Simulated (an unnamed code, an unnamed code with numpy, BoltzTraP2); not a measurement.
# Carriers in LiCuI2 (invented, started as alpha-NaFeO2), part 5 of 5

Wanted: the gap, valleys, effective masses and constant-relaxation-time transport of LiCuI2 (invented, started as alpha-NaFeO2).

unnamed code; DFT PBE, scalar-relativistic, plane waves, PAW.

So far, hole density-of-states mass at 300 K (m_e): step 9 (Boltzmann transport at constant relaxation time) 8.82.

### Step 10. BoltzTraP2

A public code on the same bands checks the own sums.

This step: DFT PBE, scalar-relativistic, plane waves, PAW; rigid bands, constant relaxation time (BoltzTraP2 26.3.1).

Started as:

```bash
btp2 -vv -n 2 interpolate -m 5 -e -0.1 -E 0.1 boltztrap.boltztrap
btp2 -vv -n 2 integrate interpolation.bt2 300:801:250
```

Numbers of over 12 decimals in the logs are rounded to 6 here.

Log:

```text
[... loader messages cut ...]
INFO    │ successfully loaded a VASP calculation
INFO    │ Fermi energy: 0.301577
INFO    │ Number of independent second-order linear response tensors: 2
INFO    │ Nvalence (before BANDANA) = 56.0
INFO    │ BANDANA output
INFO    │ 20 0.147699 0.227374 True
INFO    │ 21 0.162261 0.227374 True
INFO    │ 22 0.178202 0.228737 True
INFO    │ 23 0.231587 0.237677 True
INFO    │ 24 0.234000 0.241982 True
INFO    │ 25 0.237486 0.245465 True
INFO    │ 26 0.251978 0.275201 True
INFO    │ 27 0.259533 0.275517 True
INFO    │ 28 0.327638 0.402663 True
INFO    │ 29 0.396051 0.456136 True
INFO    │ Nvalence (after BANDANA chops off low and high lying bands) = 16.0
INFO    │ there are 580 irreducible k points in the input
INFO    │ 2900 irreducible k points have been requested
INFO    │ 12 unique rotations
INFO    │ 34800 total k points in the sphere
INFO    │ 3055 irreducible k points have been generated
INFO    │ the interpolation took 0.979 s
INFO    │ about to save the results to <dir>
INFO    │ saving the results took 0.164 s
INFO    │ successfully loaded a BT2 calculation
INFO    │ Fermi energy: 0.301577
INFO    │ sucessfully loaded interpolation.bt2
INFO    │ rebuilding the bands took 1.65 s
INFO    │ computing the DOS took 0.83 s
INFO    │ smoothing the DOS took 0.00064 s
INFO    │ Temperatures: [300. 550. 800.]
INFO    │ Fermi level from DFT: 0.301577
INFO    │ Refined Fermi level: 0.301571
INFO    │ Intrinsic chemical potential for each T: [0.30157082 0.30157082 0.30157082]
INFO    │ Chemical potentials: [0.17047393 0.17094892 0.17142391 0.1718989  0.17237389 0.17284888
INFO    │  ...
INFO    │ computing the FD moments took 0.136 s
INFO    │ trace output file: interpolation.trace
INFO    │ conductivity/seebeck output file: interpolation.condtens
INFO    │ Hall coefficient output file: interpolation.halltens
INFO    │ JSON output file: interpolation.btj
```

The job ended after 7.1 s (2 threads of Intel Xeon Platinum 8488C (Sapphire Rapids), shared host; peak memory 1.2 GiB; 9.5 s of CPU time).

Resolved: 1.6 or more steps of the interpolation mesh to the thermal or Fermi wavevector, and some 400 points in the thermal shell; interpolated between the rows of .condtens and .halltens to the stated doping; y agrees with x. Transport, by row:

| T (K) | doping (cm^-3, + holes) | mu - E_VBM (eV) | S x (uV/K) | S z (uV/K) | sigma/tau x (1/(Ω m s)) | sigma/tau z (1/(Ω m s)) | kappa_e/tau x (W/(m K s)) | kappa_e/tau z (W/(m K s)) | R_H xyz, B along z (cm³/C) | resolved by the mesh |
| --- | --- | --- | --- | --- | --- | --- | --- | --- | --- | --- |
| 300 | -1.00e21 | 1.762 | -31.8 | -31.1 | 5.58e19 | 4.74e19 | 3.95e14 | 3.39e14 | -0.00602 | yes |
| 300 | -3.00e20 | 1.577 | -64.8 | -64.2 | 1.82e19 | 1.59e19 | 1.25e14 | 1.09e14 | -0.0204 | yes |
| 300 | -1.00e20 | 1.489 | -120.7 | -118.9 | 6.34e18 | 5.66e18 | 3.93e13 | 3.46e13 | -0.0606 | yes |
| 300 | -3.00e19 | 1.435 | -206.8 | -206.1 | 1.93e18 | 1.72e18 | 1.11e13 | 9.82e12 | -0.202 | yes |
| 300 | -1.00e19 | 1.399 | -295.6 | -294 | 6.42e17 | 5.77e17 | 3.61e12 | 3.24e12 | -0.609 | yes |
| 300 | -1.00e18 | 1.336 | -490.9 | -488.7 | 6.42e16 | 5.78e16 | 3.57e11 | 3.23e11 | -6.11 | yes |
| 300 | 1.00e18 | 0.1678 | 786.6 | 774.7 | 2.10e16 | 2.36e16 | 9.78e10 | 1.06e11 | 5.32 | yes |
| 300 | 1.00e19 | 0.1082 | 588.3 | 576.4 | 2.10e17 | 2.36e17 | 9.82e11 | 1.06e12 | 0.532 | yes |
| 300 | 3.00e19 | 0.0796 | 493.8 | 482 | 6.30e17 | 7.07e17 | 2.95e12 | 3.18e12 | 0.177 | yes |
| 300 | 1.00e20 | 0.0477 | 390.6 | 378.9 | 2.10e18 | 2.35e18 | 9.83e12 | 1.06e13 | 0.0529 | yes |
| 300 | 3.00e20 | 0.0171 | 297.3 | 286 | 6.28e18 | 6.96e18 | 2.95e13 | 3.17e13 | 0.0175 | yes |
| 300 | 1.00e21 | -0.0217 | 197.1 | 187.1 | 2.08e19 | 2.24e19 | 9.93e13 | 1.06e14 | 0.00505 | yes |
| 550 | -1.00e21 | 1.756 | -56.5 | -53.8 | 5.50e19 | 4.67e19 | 6.97e14 | 5.84e14 | -0.00605 | yes |
| 550 | -3.00e20 | 1.566 | -110.9 | -109.1 | 1.79e19 | 1.57e19 | 2.08e14 | 1.80e14 | -0.0204 | yes |
| 550 | -1.00e20 | 1.467 | -184.6 | -182.5 | 6.18e18 | 5.46e18 | 6.61e13 | 5.77e13 | -0.0609 | yes |
| 550 | -3.00e19 | 1.392 | -280 | -278 | 1.88e18 | 1.66e18 | 1.92e13 | 1.68e13 | -0.203 | yes |
| 550 | -1.00e19 | 1.335 | -372.1 | -370.1 | 6.27e17 | 5.57e17 | 6.34e12 | 5.55e12 | -0.609 | yes |
| 550 | -1.00e18 | 1.223 | -569.4 | -567.3 | 6.28e16 | 5.58e16 | 6.29e11 | 5.52e11 | -6.09 | yes |
| 550 | 1.00e18 | 0.3533 | 837.5 | 829.4 | 1.94e16 | 2.03e16 | 1.25e11 | 1.29e11 | 4.8 | yes |
| 550 | 1.00e19 | 0.2441 | 639 | 631 | 1.94e17 | 2.03e17 | 1.25e12 | 1.29e12 | 0.48 | yes |
| 550 | 3.00e19 | 0.1919 | 544.4 | 536.3 | 5.82e17 | 6.09e17 | 3.74e12 | 3.87e12 | 0.16 | yes |
| 550 | 1.00e20 | 0.1342 | 440.6 | 432.6 | 1.94e18 | 2.02e18 | 1.25e13 | 1.29e13 | 0.0478 | yes |
| 550 | 3.00e20 | 0.0803 | 346 | 338.2 | 5.79e18 | 6.03e18 | 3.75e13 | 3.87e13 | 0.0158 | yes |
| 550 | 1.00e21 | 0.0168 | 242.1 | 235 | 1.91e19 | 1.96e19 | 1.26e14 | 1.29e14 | 0.00466 | yes |
| 800 | -1.00e21 | 1.746 | -80.8 | -76.3 | 5.41e19 | 4.57e19 | 9.62e14 | 7.86e14 | -0.00604 | yes |
| 800 | -3.00e20 | 1.547 | -148.3 | -145.3 | 1.76e19 | 1.52e19 | 2.83e14 | 2.39e14 | -0.0203 | yes |
| 800 | -1.00e20 | 1.432 | -229.5 | -226.6 | 6.01e18 | 5.26e18 | 9.16e13 | 7.80e13 | -0.061 | yes |
| 800 | -3.00e19 | 1.335 | -328.1 | -325.3 | 1.82e18 | 1.60e18 | 2.70e13 | 2.31e13 | -0.203 | yes |
| 800 | -1.00e19 | 1.255 | -421.2 | -418.4 | 6.09e17 | 5.36e17 | 8.95e12 | 7.66e12 | -0.61 | yes |
| 800 | -1.00e18 | 1.094 | -618.7 | -615.9 | 6.10e16 | 5.37e16 | 9.09e11 | 7.81e11 | -6.1 | yes |
| 800 | 1.00e18 | 0.551 | 857.2 | 851.7 | 1.73e16 | 1.76e16 | 2.07e11 | 1.98e11 | 4.61 | yes |
| 800 | 1.00e19 | 0.3922 | 661.5 | 655.7 | 1.73e17 | 1.76e17 | 1.25e12 | 1.26e12 | 0.465 | yes |
| 800 | 3.00e19 | 0.3163 | 566.9 | 561 | 5.19e17 | 5.27e17 | 3.72e12 | 3.75e12 | 0.155 | yes |
| 800 | 1.00e20 | 0.2327 | 463 | 457.2 | 1.73e18 | 1.75e18 | 1.24e13 | 1.25e13 | 0.0464 | yes |
| 800 | 3.00e20 | 0.1553 | 368.1 | 362.4 | 5.16e18 | 5.22e18 | 3.72e13 | 3.74e13 | 0.0154 | yes |
| 800 | 1.00e21 | 0.0663 | 263.6 | 258.1 | 1.69e19 | 1.70e19 | 1.24e14 | 1.24e14 | 0.00457 | yes |

Where its mesh resolves the carriers it lies within 2 µV/K of the own sums, in the mean over directions.

### Step 11. Transport again, with the gap or the interpolation changed

Another number of star functions tests whether the interpolation has settled.

This step: DFT PBE, scalar-relativistic, plane waves, PAW (unnamed code with numpy post-processing).

Numbers from this step:

```yaml
hole_density_of_states_mass_at_300_k: 8.83 m_e, all valleys
```

Mean of the diagonal. Seebeck coefficient against n-type doping:

| n-type doping (cm^-3) | 300 K (μV/K) | 600 K (μV/K) | 900 K (μV/K) |
| --- | --- | --- | --- |
| 1.0e17 | -688 | -779 | -661 |
| 1.0e18 | -490 | -580 | -631 |
| 3.0e18 | -396 | -486 | -539 |
| 1.0e19 | -294 | -383 | -436 |
| 3.0e19 | -206 | -291 | -343 |
| 1.0e20 | -121 | -194 | -244 |
| 3.0e20 | -64.5 | -118 | -160 |
| 1.0e21 | -30.4 | -60.2 | -88.3 |

Mean of the diagonal. Seebeck coefficient against p-type doping:

| p-type doping (cm^-3) | 300 K (μV/K) | 600 K (μV/K) | 900 K (μV/K) |
| --- | --- | --- | --- |
| 1.0e17 | 982 | 1039 | 76.8 |
| 1.0e18 | 784 | 841 | 829 |
| 3.0e18 | 689 | 746 | 766 |
| 1.0e19 | 585 | 642 | 665 |
| 3.0e19 | 491 | 548 | 571 |
| 1.0e20 | 387 | 444 | 467 |
| 3.0e20 | 294 | 349 | 372 |
| 1.0e21 | 194 | 246 | 268 |

Settings: bands on 18×18×18 points, 1320 star functions (2 a point), sums on 90×90×90; no shift of the gap.

For p-type 1e18 cm⁻³ at 900 K the Seebeck coefficient goes from 829 to 829 µV/K.

### Step 12. Summary of results

```yaml
gap: 1.418 eV, direct
valence_band_maximum: F
conduction_band_minimum: F
electron_masses_m: 0.359, 0.365, 0.768
electron_valleys: 3
hole_valleys: 3
hole_masses_along_100_from_the_top_branch_down_m: 1.08, 1.4
hole_masses_along_001_from_the_top_branch_down_m: 0.517, 1.11
seebeck_coefficient_at_300_k_n_type_1e19_cm_minus3_x_y_z: -295, -295, -294 µV/K
seebeck_coefficient_at_300_k_p_type_1e19_cm_minus3_x_y_z: 590, 590, 579 µV/K
```

What this shows: LiCuI2 (invented, started as alpha-NaFeO2) has a direct gap of 1.42 eV at this level, from F to F, with conductivity masses of 0.44 mₑ (from the curvature) for electrons and 1.3 mₑ (thermal average) for holes. The conduction valley is anisotropic: its heaviest mass is 2.1 times its lightest. At 1e20 cm⁻³ and 300 K the power factor over τ is larger for holes, by a factor of 3.7; equal relaxation times are assumed, which favours heavy bands. At low doping and high temperature, carriers excited across this gap cut the Seebeck coefficient and raise the Lorenz number. BoltzTraP2 and the finer own interpolation differ by 1 µV/K in the median over 12 shared points, 2 at most. Between 1e17 and 1e18 cm⁻³ the Seebeck coefficient of holes falls by 198 µV/K, the (k/e) ln 10 = 198 µV/K a decade of a non-degenerate gas. At 300 K and 1e18 cm⁻³ the holes give a Lorenz number of 1.52e-8 V²/K², against 1.86e-8 for one parabolic band: bands that are flat along one direction or narrow against kT pull it down (1.49e-8 in two dimensions). Semilocal functionals usually give gaps that are too small, and light masses that are too light along with them. Spin–orbit coupling is left out, which can shift and split bands of the heavier elements. The structure was built on a prototype and is not known to exist; its stability against other structures was not tested. The strained cells run in the unnamed code gave a negative elastic constant or turned metallic, so no strain derivatives are taken from them. A zone-centre mode is imaginary: this structure is unstable and would distort. An elastic constant combination is negative: this structure is mechanically unstable.

[Launcher and loader lines and one remark on files are left out of these logs.]

[Logs are printed without paths, hosts, clocks, repeated set-up lines and the standing remarks that a program may print on its own settings, such as how far it seeks lower states.]

[Hosts, paths, dates, database ids (printed as entryN), source tags and the programs' standing remarks are cut or masked in the printed files.]
